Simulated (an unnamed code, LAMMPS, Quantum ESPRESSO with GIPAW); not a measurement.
# From local structure to NMR parameters in Si2B2Li12O13

The model is a borosilicate glass of 29 atoms, Si2B2Li12O13, relaxed by DFT.

```
Si B Li O
1.0
     6.55375    0.00000    0.00000
     0.00000    6.55375    0.00000
     0.00000    0.00000    6.55375
Si B Li O
2 2 12 13
Direct
  0.80869 0.32031 0.41144
  0.38743 0.28044 0.53019
  0.54892 0.72791 0.95730
  0.06437 0.07424 0.68911
  0.15615 0.11758 0.18392
  0.63947 0.53610 0.70776
  0.62396 0.04393 0.80230
  0.81314 0.82178 0.56723
  0.87750 0.79638 0.96583
  0.15571 0.52821 0.24696
  0.28067 0.89791 0.89273
  0.24485 0.47979 0.81129
  0.28379 0.78097 0.56073
  0.51494 0.35435 0.03700
  0.89077 0.33244 0.95559
  0.60833 0.66079 0.25985
  0.34930 0.63915 0.05062
  0.51421 0.78676 0.74089
  0.62033 0.90715 0.06732
  0.23230 0.08284 0.50508
  0.78966 0.56005 0.47033
  0.96162 0.29898 0.22263
  0.71059 0.56483 0.97821
  0.12713 0.18629 0.86612
  0.56524 0.25930 0.34615
  0.04124 0.85991 0.73189
  0.26947 0.49507 0.50311
  0.86637 0.15374 0.59662
  0.50198 0.28955 0.74902
```

Atoms are numbered through the whole cell, in this order.

| atom | surroundings | mean bond (Å) |
| --- | --- | --- |
| Li5 | Li[3] | 2.025 |
| Li6 | Li[4] | 1.852 |
| Li7 | Li[4] | 1.967 |
| Li8 | Li[4] | 2.046 |
| Li9 | Li[3] | 1.914 |
| Li10 | Li[3] | 1.924 |
| Li11 | Li[5] | 2.112 |
| Li12 | Li[4] | 2.068 |
| Li13 | Li[4] | 1.971 |
| Li14 | Li[4] | 2.041 |
| Li15 | Li[3] | 1.890 |
| Li16 | Li[4] | 2.059 |

Q: Estimate the NMR parameters of these atoms (PBEsol; GIPAW shieldings, PAW field gradients).

σ_iso is given with the printed shape term taken off. C_Q is for 7Li.

| atom | σ_iso (ppm) | span (ppm) | C_Q (MHz) | η_Q |
| --- | --- | --- | --- | --- |
| Li5 | 79.66 | 13.5 | -0.410 | 0.11 |
| Li6 | 77.98 | 10.7 | 0.175 | 0.53 |
| Li7 | 78.48 | 12.6 | 0.273 | 0.67 |
| Li8 | 79.73 | 13.3 | -0.269 | 0.57 |
| Li9 | 78.52 | 15.5 | -0.428 | 0.63 |
| Li10 | 80.08 | 14.0 | -0.404 | 0.38 |
| Li11 | 79.22 | 11.4 | -0.153 | 0.60 |
| Li12 | 79.75 | 9.8 | -0.228 | 0.74 |
| Li13 | 80.11 | 10.7 | -0.241 | 0.42 |
| Li14 | 80.41 | 8.6 | -0.173 | 0.39 |
| Li15 | 79.31 | 15.0 | -0.432 | 0.59 |
| Li16 | 79.72 | 15.1 | 0.217 | 0.41 |

The 7Li classes overlap, and bond length explains only part of their spread (correlation with the shift (read from the shieldings) -0.52 over 12 atoms). Over the 7 sites of class Li[4], σ_iso rises with the mean bond length, by 0.089 ppm for each 0.01 Å (correlation +0.78; few points, so a rough guide). The shares of structural units belong to this one small cell, cooled at 50 K/ps, and are not those of a real glass; strain and the lack of motion tend to raise C_Q of tetrahedral and modifier sites. The cell's shape was held, which leaves principal stresses that differ by up to 9.7 GPa. The response used a single k-point, (¼, ¼, ¼). In tests on three oxide cells of about 25 atoms that left errors of 1 to 3.5 ppm on Si and Al, under 1 ppm on B, Li and H and 5 to 12 ppm on O (r.m.s., against a shifted 2×2×2 mesh); other nuclei were not tested. Spans missed by up to 10 ppm on Si and Al and by tens of ppm on O, so none are given for anions.

Source: calculation with the unnamed code and Quantum ESPRESSO with GIPAW.

Measured cost of this study's runs, whether or not they are used above (PBEsol, Li12Si2B2O13, 29 atoms, k-mesh 1×1×1, cutoff 50 Ry), all on 4 MPI ranks of Arm Neoverse V1, shared host:

| program | run | wall time |
| --- | --- | --- |
| Quantum ESPRESSO's pw.x | SCF | 47 s |
| Quantum ESPRESSO's gipaw.x | NMR shieldings | 6.3 min |

Each time is that of one step. Some steps read the files of earlier runs, which need not all be listed here.

[Logs are printed without paths, hosts, clocks, repeated set-up lines and the standing remarks that a program may print on its own settings, such as how far it seeks lower states.]

[Hosts, paths, dates, database ids (printed as entryN), source tags and the programs' standing remarks are cut or masked in the printed files.]

[Where a shifted k mesh is named, it is that of the shielding runs; field gradients and relaxations by the unnamed code can have run on the unshifted mesh.]

[This study's Quantum ESPRESSO runs used a patched development version (8.0dev).]
